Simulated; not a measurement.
# How fast states decay through NaCuCN2

Aim: relax a made-up compound, NaCuCN2, and see how good a tunnel barrier it would be. It is built by putting Cu for part of the Na in the Na2CN2 structure of space group C2/m, with the volume rescaled by atomic radii. The parent structure comes from the Materials Project.

Main program and level: unnamed code; LDA DFT, plane waves, PAW files, in the first sound run; inputs show where later runs differ.

The structure was built from a prototype and need not be the compound's stable phase.

### 1. The structure

It takes space group Cm (No. 8, monoclinic). Conventional cell: a = 4.771 Å, b = 4.732 Å, c = 5.276 Å, α = 90.00°, β = 109.74°, γ = 90.00°. Cu has 5 N at 2.30 to 2.47 Å and 1 C at 2.60 Å nearest. Nearest to Na lie 5 N at 2.30 to 2.47 Å and 3 C at 2.60 to 2.83 Å. Nearest to C lie 2 N at 1.18 Å and 3 Cu at 2.60 to 2.83 Å and 3 Na at 2.60 to 2.83 Å. Nearest to N lie 1 C at 1.18 Å and 1 Cu at 2.30 Å and 4 Na at 2.37 to 2.47 Å. Nearest to N lie 1 C at 1.18 Å and 1 Na at 2.30 Å and 4 Cu at 2.37 to 2.47 Å. It derives from Na2CN2. Cu for part of the Na in the Na2CN2 structure of space group C2/m. Farther neighbours and most contacts between anions are not listed.

### 2. Cell and atoms at rest

The substituted atoms don't fit the parent's cell, so cell and atoms relax together. A small smearing keeps the run stable in case the gap closes on the way.

The input, input.yaml:

```yaml
crystal:
  lattice:
    - [2.3856579755, -2.3658532, 0.0]
    - [2.3856579755, 2.3658532, 0.0]
    - [-1.7819251638, 0.0, 4.9664482242]
  atoms:
    - { symbol: Cu, position: [0.32494697, 0.32494697, 0.69127782] }
    - { symbol: Na, position: [0.67505303, 0.67505303, 0.30872218] }
    - { symbol: C, position: [0.0, 0.0, 0.0] }
    - { symbol: "N", position: [0.15621092, 0.15621092, 0.22862733] }
    - { symbol: "N", position: [0.84378908, 0.84378908, 0.77137267] }
kpoints:
  mp_grid: { grid: [6, 6, 4] }
scf:
  occupations: { method: gaussian, width: 0.03 }
hamiltonian:
  xc: lda
output:
  forces: true
  stress: true
relax:
  f_tol: 0.02
  max_steps: 60
  cell: {}
```

Command:

```bash
$ dft run input.yaml --threads 2 --pin off --max-ram 4096MiB --backend cpu --events-out ev --progress --plain --runs-dir out
```

Numbers of over 12 decimals in the logs are rounded to 6 here.

Output:

```text
Engine: dft, aarch64-unknown-linux-gnu
Pseudopotentials: kind: paw
Pseudopotential: Cu, paw, valence charge 19, recommended cutoff 420 eV (normal), Cu.paw
Pseudopotential: Na, paw, valence charge 9, recommended cutoff 420 eV (normal), Na.paw
Pseudopotential: C, paw, valence charge 4, recommended cutoff 420 eV (normal), C.paw
Pseudopotential: N, paw, valence charge 5, recommended cutoff 420 eV (normal), N.paw
Functional definition: SPW92
  exchange = slater_x
  correlation = pw_c
Crystal: 5 atoms, lattice volume = 56.062 Å³
Basis set: ecut = 420 eV, 1101 PW (Γ)
Bands: 26, of which v1, the nominal top of the filled ones, is band 21 counted from 1 (20 counted from 0)
Symmetry: 2 space group operations
Space group: Cm (ITA 8), of the structure as read, at distance tolerance 3.8e-5 Å
k-points: 47 of 144 (time reversal used)
Non-local potential: Cu, projectors of the file, l = 0: 3, l = 1: 2, l = 2: 3, l = 3: 1
Non-local potential: Na, projectors of the file, l = 0: 3, l = 1: 2, l = 2: 1
Non-local potential: C, projectors of the file, l = 0: 2, l = 1: 2, l = 2: 1
Non-local potential: N, projectors of the file, l = 0: 2, l = 1: 2, l = 2: 1
PAW form: soft (Blöchl's): semilocal exchange-correlation on the pseudo side does not see the compensation charge
PAW frozen core: Cu, regenerated for the run's functional, and the local potential with it (the file was generated under x = pbe(κ = 0.804, μ = 0.219515), c = pbe(β = 0.066725))
PAW frozen core: Na, regenerated for the run's functional, and the local potential with it (the file was generated under x = pbe(κ = 0.804, μ = 0.219515), c = pbe(β = 0.066725))
PAW frozen core: C, regenerated for the run's functional, and the local potential with it (the file was generated under x = pbe(κ = 0.804, μ = 0.219515), c = pbe(β = 0.066725))
PAW frozen core: N, regenerated for the run's functional, and the local potential with it (the file was generated under x = pbe(κ = 0.804, μ = 0.219515), c = pbe(β = 0.066725))
PAW one-centre angular grid: Cu, 590 points (default); XC on 64 Gauss nodes
PAW one-centre angular grid: Na, 110 points (default); XC on 64 Gauss nodes
PAW one-centre angular grid: C, 110 points (default); XC on 64 Gauss nodes
PAW one-centre angular grid: N, 110 points (default); XC on 64 Gauss nodes
Initial density: superposition of atomic densities (neutral atoms: chi_scale 0, normalization atom), corrected by the library's trained network
Initial wavefunctions: pseudopotential atomic-orbital guess
Functional: x = slater, c = lda
SCF iter   1: F=—  HF=-9012.141142 eV  |F-HF|=—  |Δ(HF+E_count)|=         —  Δρ=1.47e-2  dr2=1.08e-1  ethr=1.77e-3  ⟨swp⟩=6.0  Hψ=5179  notcnv=0
preconditioner: auto → none  [insulator: Δε(μ)=0.511 eV  Ē_g=14.134 eV  σ=0.030 eV  W_gap=1.00  n_scr=16 (ndim 8)  ℏωp=28.1 eV  f_vac=0.012  D(μ)=0.00/eV (n_scr^D=0)  ε∞_Penn≈4.9]
SCF iter   2: F=—  HF=-9012.123975 eV  |F-HF|=—  |Δ(HF+E_count)|=   1.72e-2  Δρ=1.15e-2  dr2=7.38e-2  ethr=2.57e-4  ⟨swp⟩=2.3  Hψ=2453  notcnv=0  defer=47
SCF iter   3: F=—  HF=-9012.108419 eV  |F-HF|=—  |Δ(HF+E_count)|=   1.56e-2  Δρ=5.20e-3  dr2=1.01e-2  ethr=1.76e-4  ⟨swp⟩=2.0  Hψ=1928  notcnv=0  defer=47
SCF iter   4: F=—  HF=-9012.106331 eV  |F-HF|=—  |Δ(HF+E_count)|=   2.09e-3  Δρ=1.70e-3  dr2=6.49e-4  ethr=2.40e-5  ⟨swp⟩=2.0  Hψ=1923  notcnv=0  defer=47
SCF iter   5: F=—  HF=-9012.106133 eV  |F-HF|=—  |Δ(HF+E_count)|=   1.98e-4  Δρ=4.32e-4  dr2=5.23e-5  ethr=1.54e-6  ⟨swp⟩=2.1  Hψ=1895  notcnv=0  defer=47
SCF iter   6: F=—  HF=-9012.106123 eV  |F-HF|=—  |Δ(HF+E_count)|=   1.01e-5  Δρ=3.32e-5  dr2=3.31e-7  ethr=1.25e-7  ⟨swp⟩=2.0  Hψ=1427  notcnv=0  defer=47
SCF iter   7: F=-9012.106122 eV  HF=-9012.106122 eV  |F-HF|=4.86e-8  |Δ(HF+E_count)|=   1.17e-7  Δρ=1.54e-5  dr2=6.43e-8  ethr=2.38e-10  ⟨swp⟩=5.0  Hψ=4826  notcnv=0
SCF 1 converged in 7 iterations: F = -9012.106122 eV  dr2 = 6.43e-8
  greatest PAW one-centre occupation: 1.000 electrons in one spin orbital (limit 2), on the Cu atom at site 0 (counted from 0), in its partial waves of l = 1
relax step   1: F+E_penalty+E_count = -9012.10612244 eV  Δ(F+E_penalty+E_count) = +0.000e0 eV  max|allowed force component| = 5.848e0 eV/Å  Δτ_max = 0.0000 Å  P = +4.450 GPa  Ω = 56.062 Å³  (7 SCF iters, dr2 threshold 1.00e-7 eV, accepted)
Crystal: 5 atoms, lattice volume = 53.538 Å³
Basis set: ecut = 420 eV, 1069 PW (Γ)
Initial density: handed on by an earlier stage of this run
Initial wavefunctions: those handed on with the density
iter 1 solved again at ethr=3.38e-4 eV; its pass at ethr=3.10e-3 eV (dr2=1.42e-1 eV) is discarded
SCF iter   1: F=—  HF=-9012.605982 eV  |F-HF|=—  |Δ(HF+E_count)|=         —  Δρ=1.59e-2  dr2=1.50e-1  ethr=3.38e-4  ⟨swp⟩=1.0  Hψ=6524  notcnv=0
preconditioner: auto → none  [insulator: Δε(μ)=0.776 eV  Ē_g=14.210 eV  σ=0.030 eV  W_gap=1.00  n_scr=16 (ndim 8)  ℏωp=28.7 eV  f_vac=0.008  D(μ)=0.00/eV (n_scr^D=0)  ε∞_Penn≈5.1]
SCF iter   2: F=—  HF=-9012.565300 eV  |F-HF|=—  |Δ(HF+E_count)|=   4.07e-2  Δρ=5.87e-3  dr2=8.48e-3  ethr=3.38e-4  ⟨swp⟩=2.0  Hψ=1960  notcnv=0
SCF iter   3: F=—  HF=-9012.563404 eV  |F-HF|=—  |Δ(HF+E_count)|=   1.90e-3  Δρ=2.68e-3  dr2=1.56e-3  ethr=2.02e-5  ⟨swp⟩=2.0  Hψ=2065  notcnv=0
SCF iter   4: F=—  HF=-9012.563185 eV  |F-HF|=—  |Δ(HF+E_count)|=   2.19e-4  Δρ=7.64e-4  dr2=1.21e-4  ethr=3.71e-6  ⟨swp⟩=2.6  Hψ=2267  notcnv=0
SCF iter   5: F=—  HF=-9012.563170 eV  |F-HF|=—  |Δ(HF+E_count)|=   1.57e-5  Δρ=1.78e-4  dr2=4.62e-6  ethr=2.88e-7  ⟨swp⟩=2.3  Hψ=2139  notcnv=0
SCF iter   6: F=-9012.563171 eV  HF=-9012.563171 eV  |F-HF|=6.06e-8  |Δ(HF+E_count)|=   1.44e-6  Δρ=2.87e-5  dr2=1.05e-7  ethr=1.19e-9  ⟨swp⟩=5.0  Hψ=4849  notcnv=0
SCF 2 converged in 6 iterations: F = -9012.563171 eV  dr2 = 1.05e-7
relax step   2: F+E_penalty+E_count = -9012.56317126 eV  Δ(F+E_penalty+E_count) = -4.570e-1 eV  max|allowed force component| = 9.895e-1 eV/Å  Δτ_max = 0.0967 Å  P = -1.896 GPa  Ω = 53.538 Å³  energy of the carried Pulay correction = +9.588e-3 eV  (6 SCF iters, dr2 threshold 5.00e-7 eV, accepted)
Crystal: 5 atoms, lattice volume = 51.001 Å³
Basis set: ecut = 420 eV, 1011 PW (Γ)
iter 1 solved again at ethr=2.51e-4 eV; its pass at ethr=3.10e-3 eV (dr2=1.06e-1 eV) is discarded
SCF iter   1: F=—  HF=-9012.715317 eV  |F-HF|=—  |Δ(HF+E_count)|=         —  Δρ=1.56e-2  dr2=1.10e-1  ethr=2.51e-4  ⟨swp⟩=1.1  Hψ=6359  notcnv=0
preconditioner: auto → none  [insulator: Δε(μ)=0.915 eV  Ē_g=14.449 eV  σ=0.030 eV  W_gap=1.00  n_scr=12 (ndim 8)  ℏωp=29.4 eV  f_vac=0.010  D(μ)=0.00/eV (n_scr^D=0)  ε∞_Penn≈5.1]
[...]
relax step  32: F+E_penalty+E_count = -9013.19887814 eV  Δ(F+E_penalty+E_count) = -2.610e-4 eV  max|allowed force component| = 1.439e-2 eV/Å  Δτ_max = 0.0050 Å  P = +0.006 GPa  Ω = 73.935 Å³  energy of the carried Pulay correction = -3.634e-2 eV  (6 SCF iters, dr2 threshold 1.56e-7 eV, accepted)
relax step  33: F+E_penalty+E_count = -9013.25463374 eV  Δ(F+E_penalty+E_count) = -5.576e-2 eV  max|allowed force component| = 1.307e-2 eV/Å  Δτ_max = 0.0000 Å  P = +0.328 GPa  Ω = 73.935 Å³  stress off target by 1.23e0 GPa  SCF on the basis re-selected at this cell (its energy is not comparable with the rows above)  (10 SCF iters)
relax step  34: F+E_penalty+E_count = -9013.25758237 eV  Δ(F+E_penalty+E_count) = -2.949e-3 eV  max|allowed force component| = 6.888e-2 eV/Å  Δτ_max = 0.0516 Å  P = -0.072 GPa  Ω = 75.167 Å³  energy of the carried Pulay correction = -4.064e-3 eV  (8 SCF iters, dr2 threshold 5.00e-7 eV, accepted)
relax step  35: F+E_penalty+E_count = -9013.25722677 eV  Δ(F+E_penalty+E_count) = +3.556e-4 eV  max|allowed force component| = 3.246e-2 eV/Å  Δτ_max = 0.0592 Å  P = -0.108 GPa  Ω = 76.145 Å³  energy of the carried Pulay correction = -7.729e-3 eV  (8 SCF iters, dr2 threshold 5.00e-7 eV, accepted)
relax step  36: F+E_penalty+E_count = -9013.25727595 eV  Δ(F+E_penalty+E_count) = -4.919e-5 eV  max|allowed force component| = 2.442e-2 eV/Å  Δτ_max = 0.0109 Å  P = -0.065 GPa  Ω = 76.238 Å³  energy of the carried Pulay correction = -8.199e-3 eV  (7 SCF iters, dr2 threshold 1.34e-7 eV, accepted)
relax step  37: F+E_penalty+E_count = -9013.25782099 eV  Δ(F+E_penalty+E_count) = -5.450e-4 eV  max|allowed force component| = 1.292e-2 eV/Å  Δτ_max = 0.0235 Å  P = +0.003 GPa  Ω = 76.109 Å³  energy of the carried Pulay correction = -7.819e-3 eV  (8 SCF iters, dr2 threshold 6.55e-8 eV, accepted)
relax step  38: F+E_penalty+E_count = -9013.26753263 eV  Δ(F+E_penalty+E_count) = -9.712e-3 eV  max|allowed force component| = 1.146e-2 eV/Å  Δτ_max = 0.0000 Å  P = +0.047 GPa  Ω = 76.109 Å³  stress off target by 2.42e-1 GPa  SCF on the basis re-selected at this cell (its energy is not comparable with the rows above)  (8 SCF iters)
relax step  39: F+E_penalty+E_count = -9013.26710157 eV  Δ(F+E_penalty+E_count) = +4.311e-4 eV  max|allowed force component| = 2.063e-2 eV/Å  Δτ_max = 0.0067 Å  P = +0.032 GPa  Ω = 76.364 Å³  energy of the carried Pulay correction = -9.589e-4 eV  (7 SCF iters, dr2 threshold 1.46e-7 eV, accepted)
relax step  40: F+E_penalty+E_count = -9013.26678696 eV  Δ(F+E_penalty+E_count) = +3.146e-4 eV  max|allowed force component| = 6.904e-2 eV/Å  Δτ_max = 0.0044 Å  P = -0.118 GPa  Ω = 76.450 Å³  energy of the carried Pulay correction = -1.225e-3 eV  (7 SCF iters, dr2 threshold 2.66e-8 eV, rejected (line search))
relax step  41: F+E_penalty+E_count = -9013.26704437 eV  Δ(F+E_penalty+E_count) = +5.721e-5 eV  max|allowed force component| = 4.848e-3 eV/Å  Δτ_max = 0.0020 Å  P = +0.017 GPa  Ω = 76.389 Å³  energy of the carried Pulay correction = -1.052e-3 eV  (9 SCF iters, accepted)
relax step  42: F+E_penalty+E_count = -9013.26830244 eV  Δ(F+E_penalty+E_count) = -1.258e-3 eV  max|allowed force component| = 4.898e-3 eV/Å  Δτ_max = 0.0000 Å  P = +0.022 GPa  Ω = 76.389 Å³  stress off target by 6.68e-2 GPa  SCF on the basis re-selected at this cell (its energy is not comparable with the rows above)  (7 SCF iters)
relax step  43: F+E_penalty+E_count = -9013.26810079 eV  Δ(F+E_penalty+E_count) = +2.017e-4 eV  max|allowed force component| = 4.462e-3 eV/Å  Δτ_max = 0.0028 Å  P = +0.002 GPa  Ω = 76.453 Å³  energy of the carried Pulay correction = -2.507e-4 eV  (7 SCF iters, dr2 threshold 1.12e-8 eV, accepted)
iter 1 solved again at ethr=8.15e-8 eV; its pass at ethr=3.10e-3 eV (dr2=3.42e-5 eV) is discarded
SCF iter   1: F=—  HF=-9013.268332 eV  |F-HF|=—  |Δ(HF+E_count)|=         —  Δρ=6.57e-5  dr2=8.31e-8  ethr=8.15e-8  ⟨swp⟩=3.9  Hψ=8809  notcnv=0
preconditioner: auto → Resta (q_TF=auto, 2.469 Å⁻¹)  ε∞=3.9  [insulator: Δε(μ)=2.178 eV  Ē_g=14.202 eV  σ=0.030 eV  W_gap=1.00  n_scr=20 (ndim 8)  ℏωp=24.0 eV  f_vac=0.187  D(μ)=0.00/eV (n_scr^D=0)  ε∞_Penn≈3.9]
SCF iter   2: F=—  HF=-9013.268336 eV  |F-HF|=—  |Δ(HF+E_count)|=   4.09e-6  Δρ=3.32e-5  dr2=2.13e-8  ethr=1.98e-10  ⟨swp⟩=2.5  Hψ=1868  notcnv=0
SCF iter   3: F=—  HF=-9013.268337 eV  |F-HF|=—  |Δ(HF+E_count)|=   1.41e-6  Δρ=4.13e-6  dr2=7.37e-9  ethr=5.07e-11  ⟨swp⟩=2.4  Hψ=1695  notcnv=0
SCF iter   4: F=—  HF=-9013.268337 eV  |F-HF|=—  |Δ(HF+E_count)|=   1.39e-9  Δρ=1.41e-6  dr2=9.49e-10  ethr=1.76e-11  ⟨swp⟩=2.3  Hψ=1911  notcnv=0
SCF iter   5: F=—  HF=-9013.268337 eV  |F-HF|=—  |Δ(HF+E_count)|=  6.00e-11  Δρ=2.51e-7  dr2=7.02e-11  ethr=2.26e-12  ⟨swp⟩=2.0  Hψ=1575  notcnv=0
SCF iter   6: F=-9013.268337 eV  HF=-9013.268337 eV  |F-HF|=0.00e0  |Δ(HF+E_count)|=  3.46e-11  Δρ=1.57e-7  dr2=2.34e-11  ethr=1.00e-12  ⟨swp⟩=4.0  Hψ=3971  notcnv=0
SCF 44 converged in 6 iterations: F = -9013.268337 eV  dr2 = 2.34e-11
relax step  44: F+E_penalty+E_count = -9013.26833725 eV  Δ(F+E_penalty+E_count) = -2.365e-4 eV  max|allowed force component| = 4.471e-3 eV/Å  Δτ_max = 0.0000 Å  P = +0.003 GPa  Ω = 76.453 Å³  stress off target by 1.93e-2 GPa  SCF on the basis re-selected at this cell (its energy is not comparable with the rows above)  (6 SCF iters)
basis re-selected at this cell: Δ(F+E_penalty+E_count) = -2.365e-4 eV, ΔP = +0.001 GPa vs the last step (what re-selecting the basis moved, of the pressure what is left beyond the Pulay correction that the steps carried, after the strain that the cell walked since its last selection, with what the two solves' SCF thresholds leave and, on support functions, any second-order correction that the steps lacked; it is no m [...]
SCF converged after 6 iterations
Free energy (F): -9013.268337 eV
Harris-Foulkes:  -9013.268337 eV  (|F-HF|=0.00e0)
Internal energy: -9013.268337 eV  (E = F + TS)
E sigma→0 (E₀):  -9013.268337 eV
Fermi energy:    5.246901 eV
--- Per-component energies (eV) ---
  E_band       = -849.547583
  E_kinetic    = 772.453598
  E_local      = -8103.978450  (includes V_loc(G=0)·N_el)
  E_nonlocal   = 638.830450
  E_hartree    = 3379.165872
  E_xc         = -289.478150
  E_vxc        = -370.743574  (∫ρ·V_xc dr)
  E_paw        = -2168.937816  (= ΣΔE_a)
  E_vpaw       = -544.442082  (= ΣTr[D̂ρ^β])
  E_aug_tail   = 0.000436  (compensation charges beyond the density's cutoff)
  E_ewald      = -3242.137748
  E_core_change = 0.813471  (= ΣΔE_core)
  E_smearing   = -0.000000  (= −TS)
  E_closure    = -0.000000  (closes the sum)
  Σ components = -9013.268337   (vs F -9013.268337, Δ=0.00e0)
--- Forces (eV/Å), atoms counted from 1 ---
  atom   1  Cu    -0.00160787     0.00000000    -0.00446946
  atom   2  Na    -0.00023155     0.00000000     0.00004991
  atom   3  C      0.00007898    -0.00000000     0.00011808
  atom   4  N      0.00083048     0.00000000     0.00153735
  atom   5  N      0.00093105    -0.00000000     0.00277079
  max |Σ_I F_I| component: 6.67e-6 eV/Å
--- Stress (GPa, compression-positive) ---
        0.000750       0.000000      -0.011319
        0.000000      -0.003876      -0.000000
       -0.011319      -0.000000       0.012439
  P = ⅓ Tr σ = 0.0031 GPa (0.031 kbar)
--- Relaxed structure (39 steps of the walk, 37 accepted, 5 SCFs on fresh bases) ---
  F+E_penalty+E_count = -9013.26833725 eV   max|allowed force component| = 4.471e-3 eV/Å   (the final SCF, on the basis selected at the relaxed cell)
  cell:  # Å, volume = 76.4528 Å³
    - [2.854537, -2.470590, -0.364921]
    - [2.854537, 2.470590, -0.364921]
    - [-2.891837, 1.82873595395196e-16, 5.790038]
  atoms:
    - { symbol: Cu, position: [0.477498, 0.477498, 0.587057] }
    - { symbol: Na, position: [0.566345, 0.566345, 0.162939] }
    - { symbol: C, position: [-0.014921, -0.014921, 0.081228] }
    - { symbol: N, position: [0.228619, 0.228619, 0.261883] }
    - { symbol: N, position: [0.742459, 0.742459, 0.906893] }
```

The job ended after 2.3 min (2 threads of Arm Neoverse V2, shared host; peak memory 0.42 GiB).

The steps of the relaxation (22 of 44):

```tsv
step	energy less that of the first step (eV)	largest force component (eV/Å)	pressure (GPa)	volume (Å³)
1	0.0000	5.8483	4.45	56.06
3	-0.5805	0.4356	0.78	51.00
5	-0.7180	0.3488	1.58	52.67
7	-0.8130	0.3776	-0.61	59.03
9	-0.8253	0.1598	-0.53	61.46
11	-0.8331	0.1681	-0.25	62.46
13	-0.8413	0.1561	0.06	62.68
15	-0.8680	0.2996	-0.66	64.60
17	-0.1000	5.5579	13.54	63.24
19	-0.9069	0.2883	-0.07	66.58
21	-0.9077	0.0310	0.04	66.55
24	-0.9076	0.0018	0.00	66.61
26	-1.0711	0.2210	0.19	70.50
28	-1.0875	0.3602	-0.09	73.79
30	-1.0921	0.1569	-0.01	74.01
32	-1.0928	0.0144	0.01	73.93
34	-1.1515	0.0689	-0.07	75.17
36	-1.1512	0.0244	-0.06	76.24
38*	-1.1614	0.0115	0.05	76.11
40	-1.1607	0.0690	-0.12	76.45
42*	-1.1622	0.0049	0.02	76.39
44*	-1.1622	0.0045	0.00	76.45
```

Relaxation steps marked * repeat the geometry before them on a plane-wave basis chosen anew for their cell, so energy and pressure can jump there. Other such steps can lie between the rows shown. Relaxation steps 17, 40 were tried and not accepted.

Forces are held to the 2 operations that the run works with; a distortion that breaks them can't arise in this run.

```tsv
cell as run	before	after	change
a (Å)	3.360	3.793	+12.9 %
b (Å)	3.360	3.793	+12.9 %
c (Å)	5.276	6.472	+22.7 %
α (°)	103.87	114.98	+10.7 %
β (°)	103.87	114.98	+10.7 %
γ (°)	89.52	81.29	-9.2 %
volume (Å³/atom)	11.21	15.29	+36.4 %
```

The atoms that moved most (Å, as changes of fractional coordinates times the final cell):

```tsv
atom	dx	dy	dz	length
Cu1	1.172	0.000	-0.715	1.373
N5	-0.970	0.000	0.859	1.296
Na2	-0.199	0.000	-0.765	0.790
C3	-0.320	0.000	0.481	0.578
N4	0.317	0.000	0.140	0.347
```

Final coordinates:

```cif
data_structure
_symmetry_space_group_name_H-M 'P 1'
_symmetry_Int_Tables_number 1
_cell_length_a 3.7928
_cell_length_b 3.7928
_cell_length_c 6.4720
_cell_angle_alpha 114.984
_cell_angle_beta 114.984
_cell_angle_gamma 81.293
_cell_volume 76.45
loop_
_atom_site_label
_atom_site_type_symbol
_atom_site_fract_x
_atom_site_fract_y
_atom_site_fract_z
_atom_site_occupancy
Cu1 Cu 0.47750 0.47750 0.58706 1
Na2 Na 0.56634 0.56634 0.16294 1
C3 C 0.98508 0.98508 0.08123 1
N4 N 0.22862 0.22862 0.26188 1
N5 N 0.74246 0.74246 0.90689 1
```

Numbers from this step:

- free energy: -9013.2683 eV
- Fermi energy: 5.247 eV
- pressure: 0.003104 GPa

The largest force component on a free atom ends at 0.0045 eV/Å.

[end of part 1 of 2]

[Logs are printed without paths, hosts, clocks, repeated set-up lines and the standing remarks that a program may print on its own settings, such as how far it seeks lower states.]

[Hosts, paths, dates, database ids (printed as entryN), source tags and the programs' standing remarks are cut or masked in the printed files.]
